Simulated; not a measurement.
# Which metal contacts puckered GeS? The Schottky-Mott estimate

If a metal and one layer of puckered GeS lined up by their vacuum levels alone, the barrier for electrons would be the work function less the affinity, and that for holes the ionisation energy less the work function. What does that give for common contact metals?

**Method.** Plane waves with PAW datasets (the program's set soft_2), PBE. Layers: cell and atoms relaxed with a dispersion term, band edges read against the vacuum level. Here the gap is 1.57 eV, the ionisation energy 4.87 eV and the affinity 3.30 eV. Metals: relaxed slabs of 7 layers at the tabulated experimental lattice constant, Fermi-Dirac smearing of 0.1 eV, Ni with spin. Labels allow 0.1 eV either way.

The runs side by side:

```tsv
metal	work function (eV)	barrier for electrons (eV)	barrier for holes (eV)	by the rule
Sc(0001)	3.59	0.29	1.28	favours electrons
Al(111)	4.03	0.73	0.84	mid-gap
Hf(0001)	4.33	1.03	0.54	favours holes
Ti(0001)	4.37	1.07	0.50	favours holes
Ag(111)	4.49	1.19	0.38	favours holes
Mo(110)	4.56	1.26	0.31	favours holes
Cu(111)	4.82	1.52	0.05	at the valence edge
W(110)	4.84	1.54	0.03	at the valence edge
Ru(0001)	5.01	1.71	−0.14	no barrier for holes
Ni(111)	5.06	1.76	−0.19	no barrier for holes
Pd(111)	5.24	1.94	−0.37	no barrier for holes
Au(111)	5.27	1.97	−0.40	no barrier for holes
Pt(111)	5.71	2.41	−0.84	no barrier for holes
```

**Reading.** By the rule the Fermi level lies over the conduction edge for 0, inside the gap for 8 and under the valence edge for 5 of the 13 metals. The middle of the gap lies 4.08 eV under the vacuum level: metals with a smaller work function favour electrons, those with a larger one holes. Worked for Cu(111): 4.82 − 3.30 = 1.52 eV and 4.87 − 4.82 = 0.05 eV, which add up to the gap, 1.57 eV.

What the numbers leave out: This is the limit without any interaction. A real contact lowers the metal's work function by compressing its electron tail, moves charge and can pin the Fermi level, so barriers at bonded contacts depend far less on the metal; van der Waals contacts come nearer to the rule. The layer is built from a prototype, and its stability was not tested. PBE gaps usually lie under quasiparticle gaps, which makes the two barriers together too small, and a missing barrier can be an artefact of that. Spin-orbit coupling is left out. The table is a selection: not every member that was run is listed.

Wall times in the study that this comes from, which may hold more runs than are used here, on shared hosts:

| run | level | formula | atoms | k-mesh | cutoff | hardware | runs | wall time |
| --- | --- | --- | --- | --- | --- | --- | --- | --- |
| cell relaxation | PBE-D3(BJ) | GeS | 4 | 8×8×1 | 420 eV | 2 threads of Arm Neoverse V2 | 1 | 77 s |
| SCF, bands and DOS | PBE-D3(BJ) | GeS | 4 | 10×12×1 | 420 eV | 2 threads of Arm Neoverse V2 | 2 | 47 to 50 s each |
| SCF and bands | PBE-D3(BJ) | GeS | 4 | 10×12×1 | 420 eV | 2 threads of Arm Neoverse V2 | 4 | 29 s each |
| relaxation of atoms | PBE-D3(BJ) | GeS | 4 | 8×8×1 | 420 eV | 2 threads of Arm Neoverse V2 | 2 | 25 s each |
| SCF and bands | PBE, spin-orbit | GeS | 4 | 8×8×1 | 420 eV | 2 threads of Arm Neoverse V2 | 2 | 1.8 to 2.6 min each |
| SCF | PBE | Sc | 7 | 14×14×1 | 420 eV to 1350 eV | 2 threads of Intel Xeon 6975P-C (Granite Rapids) | 3 | 40 s to 3.2 min each |
| SCF | LDA | Sc | 7 | 14×14×1 | 420 eV to 1061.2 eV | 2 threads of Intel Xeon 6975P-C (Granite Rapids) | 2 | 42 s to 3.1 min each |
| SCF | PBEsol | Sc | 7 | 14×14×1 | 420 eV | 2 threads of Intel Xeon 6975P-C (Granite Rapids) | 1 | 42 s |
| SCF | RPBE | Sc | 7 | 14×14×1 | 420 eV | 2 threads of Intel Xeon 6975P-C (Granite Rapids) | 1 | 43 s |
| SCF | r2SCAN | Sc | 7 | 14×14×1 | 500 eV | 2 threads of Intel Xeon 6975P-C (Granite Rapids) | 1 | 67 s |
| relaxation of atoms | PBE | Sc | 7 | 14×14×1 | 420 eV | 2 threads of Intel Xeon 6975P-C (Granite Rapids) | 1 | 50 s |
| SCF | PBE | Al | 7 | 16×16×1 | 420 eV to 570 eV | 2 threads of Arm Neoverse V2 | 3 | 8.6 to 12 s each |
| SCF | LDA | Al | 7 | 16×16×1 | 420 eV to 598.7 eV | 2 threads of Arm Neoverse V2 | 2 | 8.1 to 12 s each |
| SCF | PBEsol | Al | 7 | 16×16×1 | 420 eV | 2 threads of Arm Neoverse V2 | 1 | 7.6 s |
| SCF | RPBE | Al | 7 | 16×16×1 | 420 eV | 2 threads of Arm Neoverse V2 | 1 | 7.6 s |
| SCF | r2SCAN | Al | 7 | 16×16×1 | 500 eV | 2 threads of Arm Neoverse V2 | 1 | 16 s |
| relaxation of atoms | PBE | Al | 7 | 16×16×1 | 420 eV | 2 threads of Arm Neoverse V2 | 1 | 13 s |
| SCF | PBE | Hf | 7 | 15×15×1 | 420 eV to 1230 eV | 4 threads of Intel Xeon 6975P-C (Granite Rapids) | 3 | 51 s to 2.9 min each |
| SCF | LDA | Hf | 7 | 15×15×1 | 420 eV to 789.1 eV | 4 threads of Intel Xeon 6975P-C (Granite Rapids) | 2 | 45 to 48 s each |
| SCF | PBEsol | Hf | 7 | 15×15×1 | 420 eV | 4 threads of Intel Xeon 6975P-C (Granite Rapids) | 1 | 49 s |
| SCF | RPBE | Hf | 7 | 15×15×1 | 420 eV | 4 threads of Intel Xeon 6975P-C (Granite Rapids) | 1 | 49 s |
| SCF | r2SCAN | Hf | 7 | 15×15×1 | 500 eV | 4 threads of Intel Xeon 6975P-C (Granite Rapids) | 1 | 85 s |
| relaxation of atoms | PBE | Hf | 7 | 15×15×1 | 420 eV | 4 threads of Intel Xeon 6975P-C (Granite Rapids) | 1 | 2.8 min |
| SCF | PBE, spin-orbit | Hf | 7 | 15×15×1 | 420 eV | 4 threads of Intel Xeon 6975P-C (Granite Rapids) | 1 | 5.3 min |
| SCF | PBE | Ti | 7 | 16×16×1 | 420 eV to 1230 eV | 2 threads of Arm Neoverse N1 | 3 | 63 s to 7.6 min each |
| SCF | LDA | Ti | 7 | 16×16×1 | 420 eV to 1142.9 eV | 2 threads of Arm Neoverse N1 | 2 | 63 s to 6.5 min each |
| SCF | PBEsol | Ti | 7 | 16×16×1 | 420 eV | 2 threads of Arm Neoverse N1 | 1 | 62 s |
| SCF | RPBE | Ti | 7 | 16×16×1 | 420 eV | 2 threads of Arm Neoverse N1 | 1 | 60 s |
| SCF | r2SCAN | Ti | 7 | 16×16×1 | 500 eV | 2 threads of Arm Neoverse N1 | 1 | 2.1 min |
| relaxation of atoms | PBE | Ti | 7 | 16×16×1 | 420 eV | 2 threads of Arm Neoverse N1 | 1 | 3.1 min |
| SCF | PBE | various | 7 | 16×16×1 to 18×18×1 | 420 eV to 1800 eV | 4 threads of Arm Neoverse N1 | 24 | 37 s to 23 min each |
| SCF | LDA | various | 7 | 16×16×1 to 18×18×1 | 420 eV to 1251.7 eV | 4 threads of Arm Neoverse N1 | 16 | 36 s to 5.9 min each |
| SCF | PBEsol | various | 7 | 16×16×1 to 18×18×1 | 420 eV | 4 threads of Arm Neoverse N1 | 8 | 37 s to 1.7 min each |
| SCF | RPBE | various | 7 | 16×16×1 to 18×18×1 | 420 eV | 4 threads of Arm Neoverse N1 | 8 | 36 s to 1.7 min each |
| SCF | r2SCAN | various | 7 | 16×16×1 to 18×18×1 | 500 eV | 4 threads of Arm Neoverse N1 | 8 | 73 s to 3.1 min each |
| relaxation of atoms | PBE | various | 7 | 16×16×1 to 18×18×1 | 420 eV | 4 threads of Arm Neoverse N1 | 8 | 82 s to 4.4 min each |
| SCF | PBE, spin-orbit | various | 7 | 16×16×1 to 17×17×1 | 420 eV | 4 threads of Arm Neoverse N1 | 7 | 4.8 to 13 min each |
| SCF | PBE, spin-polarised | Ni | 7 | 19×19×1 | 420 eV to 1400 eV | 4 threads of Arm Neoverse N1 | 2 | 2.9 to 15 min each |
| SCF | LDA, spin-polarised | Ni | 7 | 19×19×1 | 420 eV to 1333.4 eV | 4 threads of Arm Neoverse N1 | 2 | 3.7 to 14 min each |
| SCF | PBEsol, spin-polarised | Ni | 7 | 19×19×1 | 420 eV | 4 threads of Arm Neoverse N1 | 1 | 2.9 min |
| SCF | RPBE, spin-polarised | Ni | 7 | 19×19×1 | 420 eV | 4 threads of Arm Neoverse N1 | 1 | 2.8 min |
| SCF | r2SCAN, spin-polarised | Ni | 7 | 19×19×1 | 500 eV | 4 threads of Arm Neoverse N1 | 1 | 34 min |
| relaxation of atoms | PBE, spin-polarised | Ni | 7 | 19×19×1 | 420 eV | 4 threads of Arm Neoverse N1 | 1 | 4.9 min |

[Logs are printed without paths, hosts, clocks, repeated set-up lines and the standing remarks that a program may print on its own settings, such as how far it seeks lower states.]
